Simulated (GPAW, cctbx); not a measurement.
# Cd3BiAs: deformation density and structure factors from DFT

Question: by how much does bonding change the X-ray structure factors of Cd3BiAs, how firmly does DFT give the change, and what does a routine refinement make of it?

The cell comes from substitution in a known structure type and wasn't matched to any measured phase. All numbers below are calculated.

**1. Find the equilibrium geometry**

The density hangs on the geometry, so cell and atoms are relaxed first, with the symmetry held. The cutoff is set higher than for the density because stress converges slowly with plane waves.

Settings: GPAW 26.7.0, PBE, 570 eV, 4×4×4 k-points, Fermi–Dirac width 0.1 eV, BFGS to 0.03 eV/Å.

```text
cell
1.0
     5.016000000    0.000000000    0.000000000
     0.000000000    5.016000000    0.000000000
     0.000000000    0.000000000    5.016000000
Bi Cd As
1 3 1
Direct
0.000000000 0.000000000 0.000000000
0.500000000 0.500000000 0.000000000
0.500000000 0.000000000 0.500000000
0.000000000 0.500000000 0.500000000
0.500000000 0.500000000 0.500000000
```

```console
$ OMP_NUM_THREADS=1 mpirun -n 4 gpaw python run.py > gpaw.log
```

```text
BFGS:    0      -10.352424        1.245236
BFGS:    1      -10.416278        1.134769
BFGS:    2      -10.739681        0.324458
BFGS:    3      -10.774846        0.057028
BFGS:    4      -10.776234        0.003658
cell  5.2633 5.2633 5.2633  90.00 90.00 90.00
volume 145.808 A^3, largest force 0.000 eV/A, largest stress 0.02 GPa
```

The cell moved far, while the k-mesh and basis were chosen for the start, so the final shape may be somewhat biased.

After 4 steps the volume has changed by +15.5 % and the energy by -0.424 eV; the largest stress left is 0.02 GPa. It took 41 s on 4 cores of AMD EPYC 9R14 (Zen 4) (shared host), peak memory 0.97 GiB.

Relaxed structure: Pm-3m (no. 221), a = 5.2633 Å, b = 5.2633 Å, c = 5.2633 Å, α = 90.00°, β = 90.00°, γ = 90.00°.

| atom | mult. | x | y | z |
| --- | --- | --- | --- | --- |
| Bi1 | 1 | 0 | 0 | 0 |
| Cd1 | 3 | 1/2 | 1/2 | 0 |
| As1 | 1 | 1/2 | 1/2 | 1/2 |

**2. Density and charge transfer**

X-rays see the whole electron density, so the PAW density is rebuilt with its core regions. Subtracting spherical free atoms from the same code cancels the cores and leaves the deformation density Δρ, the part due to bonding.

Settings: PBE, 450 eV, 5×5×5 k-points, Fermi–Dirac width 0.1 eV; primitive cell of 5 atoms.

```console
$ OMP_NUM_THREADS=1 mpirun -n 4 gpaw python run.py > gpaw.log
```

```text
|iter:   1|       0s |  -11.252798 | -0.59 |       |
|iter:   2|       1s |  -11.076822 | -2.44 | -1.29 |
|iter:   3|       1s |  -10.589445 | -1.57 | -1.35 |
...
|iter:   8|       4s |  -10.524502c| -6.07 | -3.88 |
|iter:   9|       5s |  -10.524506c| -6.57 | -4.39c|
|iter:  10|       5s |  -10.524503c| -7.68c| -5.08c|
```

```text
grid (54, 54, 54)  electrons 260.000  moved by bonding 0.910 e
deformation density beyond 0.5 A of the nuclei: max 0.062, min -0.072 e/A^3
atom        x       y       z   Voronoi charge  moment
Bi1    0.0000  0.0000  0.0000     -0.265       0.00
Cd2    0.5000  0.5000  0.0000      0.188       0.00
Cd3    0.5000  0.0000  0.5000      0.188       0.00
Cd4    0.0000  0.5000  0.5000      0.188       0.00
As5    0.5000  0.5000  0.5000     -0.299       0.00
mean inner potential of superposed free atoms 15.604 V
total magnetic moment 0.000 muB
```

Deformation density in a plane through the shortest contact of the Cd atom at the origin, in 0.01 e/Å³ (clipped at ±99); x from -1.6 to 4.2 Å, y from 2.4 down to -2.4 Å:

```text
  1   1   1   1   1   1   1   1   1   0   0   0   0   1   1   1
  0   1   1   1   1   1   1   1   1   0   0   0   0   0   1   1
  0   0   0   0   0   0   0   0   0   0   1   1   1   0   0   0
  1   0  -1  -2  -2  -2  -1   0   1   1   2   2   2   1   1   0
  2   1  -2  -5  -3  -5  -3   0   2   1   1   0   1   2   2   0
  4   3  -5   0   .   2  -6   2   4   1  -3   .  -2   2   4   0
  6   4  -7   .   .   .  -7   2   6   1   .   .   .   3   6   0
  4   3  -5   0   .   2  -6   2   4   1  -3   .  -2   2   4   0
  2   1  -2  -5  -3  -5  -3   0   2   1   1   0   1   2   2   0
  1   0  -1  -2  -2  -2  -1   0   1   1   2   2   2   1   1   0
  0   0   0   0   0   0   0   0   0   0   1   1   1   0   0   0
  0   1   1   1   1   1   1   1   1   0   0   0   0   0   1   1
  1   1   1   1   1   1   1   1   1   0   0   0   0   1   1   1
```

Atoms in or within 0.15 Å of the plane: Cd (0.0, 0.0), As (2.6, 0.0) Å. Dots mark points within about 0.45 Å of a nucleus; large values next to them are atomic features.

As gains most (-0.30 e) and Cd loses most (+0.19 e), as electronegativity suggests. Such charges fall far short of formal ones, since overlapping free atoms already put density on their neighbours. Along the shortest contact from the Cd atom at the map's origin, Cd–As at 2.63 Å, Δρ is +0.05 e/Å³ at the midpoint and highest, +0.06, 1.45 Å from Cd (points within 0.5 Å of a nucleus left out): a modest build-up. Point values carry grid noise of about 0.01 e/Å³. The run needed 10 iterations, 12 s.

**3. Structure factors**

The Fourier components of Δρ, added to those of the free atoms, give the static X-ray structure factors; the Mott–Bethe relation turns them into the Fourier components V of the potential that fast electrons feel.

```text
static structure factors of the conventional cell: F in electrons, V (Mott-Bethe) in volts
   h  k  l      d  |F| table  |F| free   |F| DFT   change   |V| free  |V| DFT  change %
   0  1  0  5.2633     3.063     2.978     3.038    0.061     0.852    0.904      6.2
   0  1  1  3.7217    61.807    61.754    62.038    0.284     2.720    2.596     -4.5
   1  1  1  3.0388   168.636   168.538   168.134   -0.404     7.391    7.508      1.6
   0  2  0  2.6317   216.234   216.111   215.904   -0.207     9.555    9.600      0.5
   0  2  1  2.3538     5.253     5.273     5.277    0.004     0.570    0.571      0.1
   1  2  1  2.1487    55.568    55.596    55.465   -0.131     1.800    1.819      1.1
   0  2  2  1.8609   193.372   193.152   193.160    0.008     7.277    7.276     -0.0
   1  2  2  1.7544     6.257     6.349     6.421    0.072     0.421    0.428      1.7
   0  3  0  1.7544     6.257     6.349     6.321   -0.028     0.421    0.418     -0.6
   0  3  1  1.6644    51.887    51.873    51.808   -0.065     1.404    1.410      0.4
   1  3  1  1.5869   136.456   136.380   136.560    0.180     4.562    4.547     -0.3
   2  2  2  1.5194   177.415   177.238   177.326    0.088     6.006    6.000     -0.1
   0  3  2  1.4598     6.882     6.961     6.973    0.013     0.332    0.333      0.3
   1  3  2  1.4067    49.055    49.006    48.934   -0.072     1.181    1.186      0.4
```

The largest X-ray change is -0.40 e on 111, 0.2 % of |F|. For electrons V goes as (Z − F)/g², so a change of F counts against Z − F, which is small at low angle and wherever the atoms' terms cancel: |V| of 010 moves by +6.2 % (0.85 to 0.90 V) against +2.0 % in |F|. The tabulated Hartree–Fock atoms differ from the free DFT atoms by up to 0.22 e, so the choice of reference atom matters too.

**4. Convergence**

Cutoff and k-mesh: one is changed at a time, to find what the result needs.

```
         run  ΔF 111 (e)  ΔF 011 (e)  ΔF 020 (e)  q(As) (e)  moved (e)   time
450 eV 5×5×5      -0.404      +0.284      -0.207     -0.299      0.910   12 s
250 eV 5×5×5      -0.419      +0.284      -0.228     -0.292      0.979  7.6 s
350 eV 5×5×5      -0.411      +0.283      -0.216     -0.296      0.916  9.6 s
750 eV 5×5×5      -0.402      +0.284      -0.206     -0.299      0.917   17 s
450 eV 2×2×2      -0.267      +0.206      -0.233     -0.262      0.660  8.9 s
450 eV 3×3×3      -0.359      +0.262      -0.203     -0.272      0.837  8.7 s
```

Within 0.01 e of the base on all three: 350 eV 5×5×5 and 750 eV 5×5×5. The largest error, 0.137 e, comes with 450 eV 2×2×2. The moved charge is off by up to 27 % among these runs. Times are from shared hosts.

**5. Refining ordinary atoms against data with bonding**

Routine crystallography fits spherical atoms. To see the bias, intensities are simulated from tabulated atoms plus the DFT change ΔF, so that bonding alone can misfit (9626 reflections of the full sphere, merged to the counts below, to 0.4 Å, 1.5 % proportional noise plus counting noise, assumed isotropic U as listed, Δρ smeared by the mean U) and refined with cctbx over different ranges.

| range | data | R1 | GooF | U Bi1 (true 0.0048) | U Cd1 (true 0.0059) | U As1 (true 0.0068) | largest shift (Å) | Δρ max, min (e/Å³) |
| --- | --- | --- | --- | --- | --- | --- | --- | --- |
| all data | 293 | 0.0026 | 0.92 | 0.0048 | 0.0059 | 0.0068 | 0.0000 | 0.29, -0.21 |
| low resolution, d > 0.84 | 44 | 0.0020 | 1.04 | 0.0049 | 0.0060 | 0.0069 | 0.0000 | 0.11, -0.13 |
| high order, d < 0.75 | 236 | 0.0027 | 0.86 | 0.0048 | 0.0059 | 0.0068 | 0.0000 | 0.25, -0.17 |
| occupancies free, d > 0.7 | 69 | 0.0022 | 1.07 | 0.0048 | 0.0059 | 0.0066 | 0.0000 | 0.13, -0.10 |

With all data GooF is 0.92, so at this noise the bonding hardly shows; the top residual peak lies 1.12 Å from As and 1.51 Å from Cd. No U is off by more than 3 s.u. at low resolution. Symmetry fixes every coordinate, so the shifts are zero by construction. With Bi1 held at 1 and the scale free, the other occupancies refine to Cd1 0.999(0.001) and As1 0.996(0.002), within three s.u. of full.

**6. Answer**

Bonding moves 0.91 e in the primitive cell of Cd3BiAs and changes the structure factors of the conventional cell in the table above by at most 0.40 e (111, 0.2 %), and among reflections above 2 % of the strongest by up to 1.1 % (122). The shortest bond, Cd–As, has Δρ = +0.05 e/Å³ at its midpoint. Within 0.01 e of the base on all three: 350 eV 5×5×5 and 750 eV 5×5×5. The largest error, 0.137 e, comes with 450 eV 2×2×2. The moved charge is off by up to 27 % among these runs. With all data GooF is 0.92, so at this noise the bonding hardly shows. Limits: static density, frozen cores, no spin–orbit coupling.

[Outputs are excerpts: Python notices, other lines and further rows are left out; steps that failed or that the build refused (PBEsol, TPSS) are not shown.]

[Logs are printed without paths, hosts, clocks, repeated set-up lines and the standing remarks that a program may print on its own settings, such as how far it seeks lower states.]
